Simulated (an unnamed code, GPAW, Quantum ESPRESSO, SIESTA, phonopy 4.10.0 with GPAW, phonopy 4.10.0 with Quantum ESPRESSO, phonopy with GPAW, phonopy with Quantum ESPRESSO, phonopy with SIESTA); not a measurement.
# Y3Nb (Pm-3m): frozen phonons in the unit cell, part 2 of 3

Is this structure of Y3Nb (Pm-3m) stable at the zone centre, and do the programs agree?

unnamed code; DFT PBEsol, scalar-relativistic, plane waves, PAW (first level; the others are named where they enter).

So far, highest optical zone-centre mode (no LO-TO term) (cm⁻¹): step 5 (reference phonons by linear response) 168.

The structure was built from a prototype and need not be the compound's stable phase.

## (6) Displaced cells, GPAW LDA

At the zone centre all cells move alike, so single atoms of the unit cell are moved, by 0.02 Å along the few directions that symmetry leaves unlike. Plane waves don't move with the atoms and converge with the cutoff; the PAW setups add fixed atomic parts.

This step: DFT LDA, scalar-relativistic, plane waves, GPAW PAW setups (GPAW 26.7.0).

forces.py

```python
import os
import numpy as np
from ase.io import read, write
from gpaw import GPAW, PW, FermiDirac
from glob import glob
from ase.parallel import parprint, world

def calculator(label):
    return GPAW(mode=PW(500), xc='LDA', kpts={'size': (8, 8, 8), 'gamma': True}, occupations=FermiDirac(0.1),
                convergence={'forces': 1e-4, 'density': 1e-7}, maxiter=200, txt=label + '.txt')

forces = []
for name in sorted(glob('POSCAR-*')):
    atoms = read(name, format='vasp')
    atoms.calc = calculator(name.replace('POSCAR', 'disp'))
    forces.append(atoms.get_forces())
    parprint(name, 'energy', round(atoms.get_potential_energy(), 6), 'eV  largest force', round(float(abs(forces[-1]).max()), 5), 'eV/A', flush=True)
if world.rank == 0:
    np.save('forces.npy', np.array(forces))
```

POSCAR

```
Nb Y 
 1.0000000000000000
     4.7074243766814430    0.0000000000000000    0.0000000000000000
     0.0000000000000000    4.7074243766814430    0.0000000000000000
     0.0000000000000000    0.0000000000000000    4.7074243766814430
 Nb  Y  
   1   3
Direct
 -0.0000000000000000 -0.0000000000000000 -0.0000000000000000
  0.0000000000000000  0.5000000000000000  0.5000000000000000
  0.5000000000000000 -0.0000000000000000  0.5000000000000000
  0.5000000000000000  0.5000000000000000  0.0000000000000000
```

displace.py

```python
import phonopy
from phonopy.interface.calculator import read_crystal_structure, write_supercells_with_displacements

cell, info = read_crystal_structure('POSCAR', interface_mode='vasp')
ph = phonopy.Phonopy(cell, supercell_matrix=[1, 1, 1], primitive_matrix='P')
ph.generate_displacements(distance=0.02)
write_supercells_with_displacements('vasp', ph.supercell, ph.supercells_with_displacements)
ph.save('phonopy_disp.yaml')
print(len(ph.supercells_with_displacements), 'displaced supercells of', len(ph.supercell), 'atoms')
```

Launch:

```console
$ python displace.py
$ mpirun -n 2 gpaw python forces.py
```

Output:

```text
POSCAR-001 energy -25.955522 eV  largest force 0.04349 eV/A
POSCAR-002 energy -25.954928 eV  largest force 0.09335 eV/A
```

Hardware: 2 MPI ranks of Arm Neoverse V1, shared host.

The largest force components lie between 0.043 and 0.093 eV/Å.

## (7) From forces to phonons, GPAW LDA

Forces over shifts give the constants, symmetry fills in the rest, and the drift of the forces is removed so that the acoustic modes vanish at Γ.

phonons.py

```python
import numpy as np
import phonopy

ph = phonopy.load('phonopy_disp.yaml', produce_fc=False, is_nac=False)
f = np.load('forces.npy')
ph.forces = f - f.mean(axis=1, keepdims=True)
ph.produce_force_constants()
ph.symmetrize_force_constants()
ph.run_qpoints([[0, 0, 0]])
print('THz', np.round(ph.qpoints.frequencies[0], 3))
ph.set_irreps([0, 0, 0], degeneracy_tolerance=0.05)
ph.show_irreps()
```

Launch:

```console
$ python phonons.py
```

Output:

```text
THz [-0.    -0.    -0.     2.532  2.532  2.532  3.513  3.513  3.513  4.919
  4.919  4.919]

-------------------------------
  Irreducible representations
-------------------------------
q-point: [0. 0. 0.]
Point group: m-3m
Point group at q-point: m-3m

Original rotation matrices:

     1         2         3         4         5         6
 --------  --------  --------  --------  --------  --------
  1  0  0  -1  0  0   0 -1  0   0  1  0  -1  0  0   1  0  0
  0  1  0   0 -1  0   1  0  0  -1  0  0   0 -1  0   0  1  0
  0  0  1   0  0 -1   0  0  1   0  0 -1   0  0  1   0  0 -1

     7         8         9        10        11        12
 --------  --------  --------  --------  --------  --------
  0  1  0   0 -1  0   1  0  0  -1  0  0   0 -1  0   0  1  0
 -1  0  0   1  0  0   0 -1  0   0  1  0  -1  0  0   1  0  0
  0  0  1   0  0 -1   0  0 -1   0  0  1   0  0 -1   0  0  1

    13        14        15        16        17        18
 --------  --------  --------  --------  --------  --------
 -1  0  0   1  0  0   0  1  0   0 -1  0   0  0  1   0  0 -1
  0  1  0   0 -1  0   1  0  0  -1  0  0   1  0  0  -1  0  0
  0  0 -1   0  0  1   0  0 -1   0  0  1   0  1  0   0 -1  0

    19        20        21        22        23        24
 --------  --------  --------  --------  --------  --------
  0  0  1   0  0 -1   0  0  1   0  0 -1   0  0  1   0  0 -1
  0 -1  0   0  1  0  -1  0  0   1  0  0   0  1  0   0 -1  0
  1  0  0  -1  0  0   0 -1  0   0  1  0  -1  0  0   1  0  0

    25        26        27        28        29        30
 --------  --------  --------  --------  --------  --------
  0  0 -1   0  0  1   0  0 -1   0  0  1   0  0 -1   0  0  1
  1  0  0  -1  0  0   0 -1  0   0  1  0  -1  0  0   1  0  0
  0 -1  0   0  1  0  -1  0  0   1  0  0   0  1  0   0 -1  0

    31        32        33        34        35        36
 --------  --------  --------  --------  --------  --------
  0  0 -1   0  0  1   0  1  0   0 -1  0   1  0  0  -1  0  0
[...]
37        38        39        40        41        42
 --------  --------  --------  --------  --------  --------
[...]
43        44        45        46        47        48
 --------  --------  --------  --------  --------  --------
[...]
Transformation matrix:

 1.000  0.000  0.000
 0.000  1.000  0.000
 0.000  0.000  1.000

Rotation matrices after transformation matrix:

     E         i        C4        S4       C4^2       sgh
 --------  --------  --------  --------  --------  --------
[...]
C4        S4       C4^2       sgh       C2        sgd
 --------  --------  --------  --------  --------  --------
[...]
C4^2       sgh       C2        sgd       C3        S6
 --------  --------  --------  --------  --------  --------
[...]
C2        sgd       C3        S6        C4        S4
 --------  --------  --------  --------  --------  --------
[...]
C3        S6        C2        sgd       C3        S6
 --------  --------  --------  --------  --------  --------
[...]
C4        S4        C3        S6        C4        S4
 --------  --------  --------  --------  --------  --------
[...]
0  1  0   0 -1  0   0  0  1   0  0 -1   0  0  1   0  0 -1
  1  0  0  -1  0  0   1  0  0  -1  0  0   0 -1  0   0  1  0

    C3        S6        C2        sgd       C3        S6
 --------  --------  --------  --------  --------  --------
  0 -1  0   0  1  0  -1  0  0   1  0  0   0 -1  0   0  1  0
  0  0  1   0  0 -1   0  0  1   0  0 -1   0  0 -1   0  0  1
 -1  0  0   1  0  0   0  1  0   0 -1  0   1  0  0  -1  0  0

    C2        sgd       C3        S6        C4        S4
 --------  --------  --------  --------  --------  --------
 -1  0  0   1  0  0   0  1  0   0 -1  0   1  0  0  -1  0  0
  0  0 -1   0  0  1   0  0 -1   0  0  1   0  0 -1   0  0  1
  0 -1  0   0  1  0  -1  0  0   1  0  0   0  1  0   0 -1  0

Character table:

  1 (  -0.000): T1u
    ( 3,   0.0) ( 3, 180.0) ( 1,   0.0) ( 1, 180.0) ( 1, 180.0) ( 1,   0.0)
    ( 1,   0.0) ( 1, 180.0) ( 1, 180.0) ( 1,   0.0) ( 1, 180.0) ( 1,   0.0)
    ( 1, 180.0) ( 1,   0.0) ( 1, 180.0) ( 1,   0.0) ( 0,   0.0) ( 0,   0.0)
    ( 1, 180.0) ( 1,   0.0) ( 0,   0.0) ( 0,   0.0) ( 1,   0.0) ( 1, 180.0)
    ( 0,   0.0) ( 0,   0.0) ( 1, 180.0) ( 1,   0.0) ( 0,   0.0) ( 0,   0.0)
    ( 1,   0.0) ( 1, 180.0) ( 0,   0.0) ( 0,   0.0) ( 1,   0.0) ( 1, 180.0)
    ( 0,   0.0) ( 0,   0.0) ( 1, 180.0) ( 1,   0.0) ( 0,   0.0) ( 0,   0.0)
    ( 1, 180.0) ( 1,   0.0) ( 0,   0.0) ( 0,   0.0) ( 1,   0.0) ( 1, 180.0)

  4 (   2.532): T1u
    ( 3,   0.0) ( 3, 180.0) ( 1,   0.0) ( 1, 180.0) ( 1, 180.0) ( 1,   0.0)
    ( 1,   0.0) ( 1, 180.0) ( 1, 180.0) ( 1,   0.0) ( 1, 180.0) ( 1,   0.0)
    ( 1, 180.0) ( 1,   0.0) ( 1, 180.0) ( 1,   0.0) ( 0,   0.0) ( 0,   0.0)
    ( 1, 180.0) ( 1,   0.0) ( 0,   0.0) ( 0,   0.0) ( 1,   0.0) ( 1, 180.0)
    ( 0,   0.0) ( 0,   0.0) ( 1, 180.0) ( 1,   0.0) ( 0,   0.0) ( 0,   0.0)
    ( 1,   0.0) ( 1, 180.0) ( 0,   0.0) ( 0,   0.0) ( 1,   0.0) ( 1, 180.0)
    ( 0,   0.0) ( 0,   0.0) ( 1, 180.0) ( 1,   0.0) ( 0,   0.0) ( 0,   0.0)
    ( 1, 180.0) ( 1,   0.0) ( 0,   0.0) ( 0,   0.0) ( 1,   0.0) ( 1, 180.0)

  7 (   3.513): T2u
[...]
10 (   4.919): T1u
    ( 3,   0.0) ( 3, 180.0) ( 1,   0.0) ( 1, 180.0) ( 1, 180.0) ( 1,   0.0)
    ( 1,   0.0) ( 1, 180.0) ( 1, 180.0) ( 1,   0.0) ( 1, 180.0) ( 1,   0.0)
    ( 1, 180.0) ( 1,   0.0) ( 1, 180.0) ( 1,   0.0) ( 0,   0.0) ( 0,   0.0)
    ( 1, 180.0) ( 1,   0.0) ( 0,   0.0) ( 0,   0.0) ( 1,   0.0) ( 1, 180.0)
    ( 0,   0.0) ( 0,   0.0) ( 1, 180.0) ( 1,   0.0) ( 0,   0.0) ( 0,   0.0)
    ( 1,   0.0) ( 1, 180.0) ( 0,   0.0) ( 0,   0.0) ( 1,   0.0) ( 1, 180.0)
    ( 0,   0.0) ( 0,   0.0) ( 1, 180.0) ( 1,   0.0) ( 0,   0.0) ( 0,   0.0)
    ( 1, 180.0) ( 1,   0.0) ( 0,   0.0) ( 0,   0.0) ( 1,   0.0) ( 1, 180.0)
```

Worked out from the results:

```
highest optical zone-centre mode (no LO-TO term) : 164.1 cm⁻¹
lowest optical zone-centre mode                  : 84.47 cm⁻¹
```

No LO-TO term; unit eigenvectors of the mass-weighted matrix. Modes at Γ, with each element's share of the kinetic energy:

```csv
mode,frequency (cm⁻¹),symmetry,Nb %,Y %
1,0.0,T1u,26,74
2,0.0,T1u,26,74
3,0.0,T1u,26,74
4,84.5,T1u,69,31
5,84.5,T1u,69,31
6,84.5,T1u,69,31
7,117.2,T2u,0,100
8,117.2,T2u,0,100
9,117.2,T2u,0,100
10,164.1,T1u,5,95
11,164.1,T1u,5,95
12,164.1,T1u,5,95
```

Displacements in mode 6 (84.5 cm⁻¹), the largest set to 1:
```
Nb1  0.00  1.00 -0.88
Y2   0.00 -0.48  0.43
Y3   0.00 -0.08  0.43
Y4   0.00 -0.48  0.07
```

Displacements in mode 10 (164.1 cm⁻¹), the largest set to 1:
```
Nb1  0.00 -0.16 -0.26
Y2   0.00 -0.22 -0.36
Y3   0.00  0.62 -0.36
Y4   0.00 -0.22  1.00
```

The highest optical mode goes from 168 cm⁻¹ in the first level to 164 cm⁻¹ in the same cell, which was relaxed with PBEsol and not with LDA.

## (8) Side by side: unnamed-code PBEsol and GPAW LDA 500

Both runs label their modes, so like is set beside like.

Worked out from the results:

```
root-mean-square difference : 6.48 cm⁻¹
largest difference          : 9.7 cm⁻¹
```

Optical modes, paired by symmetry label. Frequencies side by side, by row:

```csv
q (reciprocal lattice),mode,unnamed-code PBEsol (cm⁻¹),GPAW LDA 500 (cm⁻¹)
0 0 0,4,94.2,84.5
0 0 0,5,94.2,84.5
0 0 0,6,94.2,84.5
0 0 0,7,121.3,117.2
0 0 0,8,121.3,117.2
0 0 0,9,121.3,117.2
0 0 0,10,168,164.1
0 0 0,11,168,164.1
0 0 0,12,168,164.1
```

The largest difference on the solved modes is 9.7 cm⁻¹, 5.8 % of the first level's highest frequency, on a mode that goes from 94 to 84 cm⁻¹.

## (9) The level's own cell, Quantum ESPRESSO PBEsol

A level has its own equilibrium cell, which is sought here; levels that aren't relaxed below take the first one's cell. Plane waves with GBRV ultrasoft potentials: the basis doesn't move with the atoms and converges with the cutoff.

This step: DFT PBEsol, plane waves, GBRV ultrasoft pseudopotentials (Quantum ESPRESSO 7.5).

relax.py

```python
import os
import numpy as np
from ase.io import read, write
from ase.calculators.espresso import Espresso, EspressoProfile
from ase.constraints import FixSymmetry
from ase.optimize import BFGS
from ase.filters import FrechetCellFilter

def calculator(label):
    return Espresso(profile=EspressoProfile(command='mpirun -n 2 pw.x -nk 2', pseudo_dir=os.path.abspath('pseudo')), directory=label,
                    pseudopotentials={'Nb': 'Nb.upf', 'Y': 'Y.upf'}, kpts=(8, 8, 8),
                    input_data=dict(ecutwfc=40.0, ecutrho=240.0, occupations='smearing', smearing='fd', degauss=0.00735, conv_thr=1e-10,
                                    mixing_beta=0.7, electron_maxstep=200, tprnfor=True, tstress=True))

atoms = read('POSCAR')
atoms.set_constraint(FixSymmetry(atoms, symprec=1e-3))
atoms.calc = calculator('relax')
opt = BFGS(FrechetCellFilter(atoms), trajectory='relax.traj')
if not opt.run(fmax=0.002, steps=80):
    raise RuntimeError('relaxation not converged')
print('cell', atoms.cell.cellpar().round(4), 'volume per atom', round(atoms.get_volume() / len(atoms), 4))
```

POSCAR is that of step 6.

Launch:

```console
$ python relax.py
```

Output:

```text
[clock times left out]
Step          Energy          fmax
BFGS:    0    -5385.293536        0.005771
BFGS:    1    -5385.293538        0.004957
BFGS:    2    -5385.293590        0.001341
cell [ 4.7081  4.7081  4.7081 90.     90.     90.    ] volume per atom 26.0904
```

Little changed from the start: no atom moved by 0.005 Å and no cell edge by 0.1 %.

Worked out from the results:

```yaml
volume_per_atom: 26.09 Å³
```

Its volume is that of the first level within 0.05 %.

## (10) Displaced cells, Quantum ESPRESSO PBEsol (own cell)

forces.py

```python
import os
import numpy as np
from ase.io import read, write
from ase.calculators.espresso import Espresso, EspressoProfile
from glob import glob

def calculator(label):
    return Espresso(profile=EspressoProfile(command='mpirun -n 2 pw.x -nk 2', pseudo_dir=os.path.abspath('pseudo')), directory=label,
                    pseudopotentials={'Nb': 'Nb.upf', 'Y': 'Y.upf'}, kpts=(8, 8, 8),
                    input_data=dict(ecutwfc=40.0, ecutrho=240.0, occupations='smearing', smearing='fd', degauss=0.00735, conv_thr=1e-10,
                                    mixing_beta=0.7, electron_maxstep=200, tprnfor=True, tstress=False))

forces = []
for name in sorted(glob('POSCAR-*')):
    atoms = read(name, format='vasp')
    atoms.calc = calculator(name.replace('POSCAR', 'disp'))
    forces.append(atoms.get_forces())
    print(name, 'energy', round(atoms.get_potential_energy(), 6), 'eV  largest force', round(float(abs(forces[-1]).max()), 5), 'eV/A', flush=True)
np.save('forces.npy', np.array(forces))
```

POSCAR

```
Nb Y 
 1.0000000000000000
     4.7081123999999992    0.0000000000000000    0.0000000000000000
     0.0000000000000000    4.7081123999999992    0.0000000000000000
     0.0000000000000000    0.0000000000000000    4.7081123999999992
 Nb  Y  
   1   3
Direct
  0.0000000000000000  0.0000000000000000  0.0000000000000000
  0.0000000000000000  0.5000000000000000  0.5000000000000000
  0.5000000000000000  0.0000000000000000  0.5000000000000000
  0.5000000000000000  0.5000000000000000  0.0000000000000000
```

displace.py is that of step 6.

Launch:

```console
$ python displace.py
$ python forces.py
```

Output:

```text
POSCAR-001 energy -5385.293099 eV  largest force 0.04974 eV/A
POSCAR-002 energy -5385.292517 eV  largest force 0.09765 eV/A
```

The largest force components lie between 0.050 and 0.098 eV/Å.

## (11) Force constants by phonopy, Quantum ESPRESSO PBEsol (own cell)

phonons.py is that of step 7.

Launch:

```console
$ python phonons.py
```

Output:

```text
THz [-0.    -0.     0.     2.8    2.8    2.8    3.649  3.649  3.649  5.039
  5.039  5.039]

-------------------------------
  Irreducible representations
-------------------------------
q-point: [0. 0. 0.]
Point group: m-3m
Point group at q-point: m-3m

Original rotation matrices:

     1         2         3         4         5         6
 --------  --------  --------  --------  --------  --------
  1  0  0  -1  0  0   0 -1  0   0  1  0  -1  0  0   1  0  0
  0  1  0   0 -1  0   1  0  0  -1  0  0   0 -1  0   0  1  0
  0  0  1   0  0 -1   0  0  1   0  0 -1   0  0  1   0  0 -1

     7         8         9        10        11        12
 --------  --------  --------  --------  --------  --------
  0  1  0   0 -1  0   1  0  0  -1  0  0   0 -1  0   0  1  0
 -1  0  0   1  0  0   0 -1  0   0  1  0  -1  0  0   1  0  0
  0  0  1   0  0 -1   0  0 -1   0  0  1   0  0 -1   0  0  1

    13        14        15        16        17        18
 --------  --------  --------  --------  --------  --------
 -1  0  0   1  0  0   0  1  0   0 -1  0   0  0  1   0  0 -1
  0  1  0   0 -1  0   1  0  0  -1  0  0   1  0  0  -1  0  0
  0  0 -1   0  0  1   0  0 -1   0  0  1   0  1  0   0 -1  0

    19        20        21        22        23        24
 --------  --------  --------  --------  --------  --------
  0  0  1   0  0 -1   0  0  1   0  0 -1   0  0  1   0  0 -1
  0 -1  0   0  1  0  -1  0  0   1  0  0   0  1  0   0 -1  0
  1  0  0  -1  0  0   0 -1  0   0  1  0  -1  0  0   1  0  0

    25        26        27        28        29        30
 --------  --------  --------  --------  --------  --------
  0  0 -1   0  0  1   0  0 -1   0  0  1   0  0 -1   0  0  1
  1  0  0  -1  0  0   0 -1  0   0  1  0  -1  0  0   1  0  0
  0 -1  0   0  1  0  -1  0  0   1  0  0   0  1  0   0 -1  0

    31        32        33        34        35        36
 --------  --------  --------  --------  --------  --------
  0  0 -1   0  0  1   0  1  0   0 -1  0   1  0  0  -1  0  0
[...]
37        38        39        40        41        42
 --------  --------  --------  --------  --------  --------
[...]
43        44        45        46        47        48
 --------  --------  --------  --------  --------  --------
[...]
Transformation matrix:

 1.000  0.000  0.000
 0.000  1.000  0.000
 0.000  0.000  1.000

Rotation matrices after transformation matrix:

     E         i        C4        S4       C4^2       sgh
 --------  --------  --------  --------  --------  --------
[...]
C4        S4       C4^2       sgh       C2        sgd
 --------  --------  --------  --------  --------  --------
[...]
C4^2       sgh       C2        sgd       C3        S6
 --------  --------  --------  --------  --------  --------
[...]
C2        sgd       C3        S6        C4        S4
 --------  --------  --------  --------  --------  --------
[...]
C3        S6        C2        sgd       C3        S6
 --------  --------  --------  --------  --------  --------
[...]
C4        S4        C3        S6        C4        S4
 --------  --------  --------  --------  --------  --------
[...]
0  1  0   0 -1  0   0  0  1   0  0 -1   0  0  1   0  0 -1
  1  0  0  -1  0  0   1  0  0  -1  0  0   0 -1  0   0  1  0

    C3        S6        C2        sgd       C3        S6
 --------  --------  --------  --------  --------  --------
  0 -1  0   0  1  0  -1  0  0   1  0  0   0 -1  0   0  1  0
  0  0  1   0  0 -1   0  0  1   0  0 -1   0  0 -1   0  0  1
 -1  0  0   1  0  0   0  1  0   0 -1  0   1  0  0  -1  0  0

    C2        sgd       C3        S6        C4        S4
 --------  --------  --------  --------  --------  --------
 -1  0  0   1  0  0   0  1  0   0 -1  0   1  0  0  -1  0  0
  0  0 -1   0  0  1   0  0 -1   0  0  1   0  0 -1   0  0  1
  0 -1  0   0  1  0  -1  0  0   1  0  0   0  1  0   0 -1  0

Character table:

  1 (  -0.000): T1u
    ( 3,   0.0) ( 3, 180.0) ( 1,   0.0) ( 1, 180.0) ( 1, 180.0) ( 1,   0.0)
    ( 1,   0.0) ( 1, 180.0) ( 1, 180.0) ( 1,   0.0) ( 1, 180.0) ( 1,   0.0)
    ( 1, 180.0) ( 1,   0.0) ( 1, 180.0) ( 1,   0.0) ( 0,   0.0) ( 0,   0.0)
    ( 1, 180.0) ( 1,   0.0) ( 0,   0.0) ( 0,   0.0) ( 1,   0.0) ( 1, 180.0)
    ( 0,   0.0) ( 0,   0.0) ( 1, 180.0) ( 1,   0.0) ( 0,   0.0) ( 0,   0.0)
    ( 1,   0.0) ( 1, 180.0) ( 0,   0.0) ( 0,   0.0) ( 1,   0.0) ( 1, 180.0)
    ( 0,   0.0) ( 0,   0.0) ( 1, 180.0) ( 1,   0.0) ( 0,   0.0) ( 0,   0.0)
    ( 1, 180.0) ( 1,   0.0) ( 0,   0.0) ( 0,   0.0) ( 1,   0.0) ( 1, 180.0)

  4 (   2.800): T1u
    ( 3,   0.0) ( 3, 180.0) ( 1,   0.0) ( 1, 180.0) ( 1, 180.0) ( 1,   0.0)
    ( 1,   0.0) ( 1, 180.0) ( 1, 180.0) ( 1,   0.0) ( 1, 180.0) ( 1,   0.0)
    ( 1, 180.0) ( 1,   0.0) ( 1, 180.0) ( 1,   0.0) ( 0,   0.0) ( 0,   0.0)
    ( 1, 180.0) ( 1,   0.0) ( 0,   0.0) ( 0,   0.0) ( 1,   0.0) ( 1, 180.0)
    ( 0,   0.0) ( 0,   0.0) ( 1, 180.0) ( 1,   0.0) ( 0,   0.0) ( 0,   0.0)
    ( 1,   0.0) ( 1, 180.0) ( 0,   0.0) ( 0,   0.0) ( 1,   0.0) ( 1, 180.0)
    ( 0,   0.0) ( 0,   0.0) ( 1, 180.0) ( 1,   0.0) ( 0,   0.0) ( 0,   0.0)
    ( 1, 180.0) ( 1,   0.0) ( 0,   0.0) ( 0,   0.0) ( 1,   0.0) ( 1, 180.0)

  7 (   3.649): T2u
[...]
10 (   5.039): T1u
    ( 3,   0.0) ( 3, 180.0) ( 1,   0.0) ( 1, 180.0) ( 1, 180.0) ( 1,   0.0)
    ( 1,   0.0) ( 1, 180.0) ( 1, 180.0) ( 1,   0.0) ( 1, 180.0) ( 1,   0.0)
    ( 1, 180.0) ( 1,   0.0) ( 1, 180.0) ( 1,   0.0) ( 0,   0.0) ( 0,   0.0)
    ( 1, 180.0) ( 1,   0.0) ( 0,   0.0) ( 0,   0.0) ( 1,   0.0) ( 1, 180.0)
    ( 0,   0.0) ( 0,   0.0) ( 1, 180.0) ( 1,   0.0) ( 0,   0.0) ( 0,   0.0)
    ( 1,   0.0) ( 1, 180.0) ( 0,   0.0) ( 0,   0.0) ( 1,   0.0) ( 1, 180.0)
    ( 0,   0.0) ( 0,   0.0) ( 1, 180.0) ( 1,   0.0) ( 0,   0.0) ( 0,   0.0)
    ( 1, 180.0) ( 1,   0.0) ( 0,   0.0) ( 0,   0.0) ( 1,   0.0) ( 1, 180.0)
```

Numbers from this step:

```yaml
highest_optical_zone_centre_mode_no_lo_to_term: 168.1 cm⁻¹
lowest_optical_zone_centre_mode: 93.4 cm⁻¹
```

No LO-TO term; unit eigenvectors of the mass-weighted matrix. Modes at Γ, with each element's share of the kinetic energy:

```csv
mode,frequency (cm⁻¹),symmetry,Nb %,Y %
1,0.0,T1u,26,74
2,0.0,T1u,26,74
3,0.0,T1u,26,74
4,93.4,T1u,70,30
5,93.4,T1u,70,30
6,93.4,T1u,70,30
7,121.7,T2u,0,100
8,121.7,T2u,0,100
9,121.7,T2u,0,100
10,168.1,T1u,4,96
11,168.1,T1u,4,96
12,168.1,T1u,4,96
```

The highest optical mode goes from 168.0 cm⁻¹ in the first level to 168.1 cm⁻¹ in its own cell, of the same volume.

## (12) The two compared: unnamed-code PBEsol and Quantum ESPRESSO PBEsol GBRV ultrasoft 40 (own cell)

Modes are paired by rank here, not by symmetry.

Worked out from the results:

```yaml
root_mean_square_difference: 0.52 cm⁻¹
largest_difference: 0.8 cm⁻¹
```

Mode numbers are those of the first run; the acoustic modes at Γ are left out. Frequencies side by side, by row:

```csv
q (reciprocal lattice),mode,unnamed-code PBEsol (cm⁻¹),Quantum ESPRESSO PBEsol GBRV ultrasoft 40 (own cell) (cm⁻¹)
0 0 0,4,94.2,93.4
0 0 0,5,94.2,93.4
0 0 0,6,94.2,93.4
0 0 0,7,121.3,121.7
0 0 0,8,121.3,121.7
0 0 0,9,121.3,121.7
0 0 0,10,168,168.1
0 0 0,11,168,168.1
0 0 0,12,168,168.1
```

The largest difference on the solved modes is 0.80 cm⁻¹, 0.48 % of the first level's highest frequency.

(Part 2 of 3 ends here.)

[Host names and launcher messages were left out of these logs when they were recorded.]

[Logs are printed without paths, hosts, clocks, repeated set-up lines and the standing remarks that a program may print on its own settings, such as how far it seeks lower states.]

[Hosts, paths, dates, database ids (printed as entryN), source tags and the programs' standing remarks are cut or masked in the printed files.]
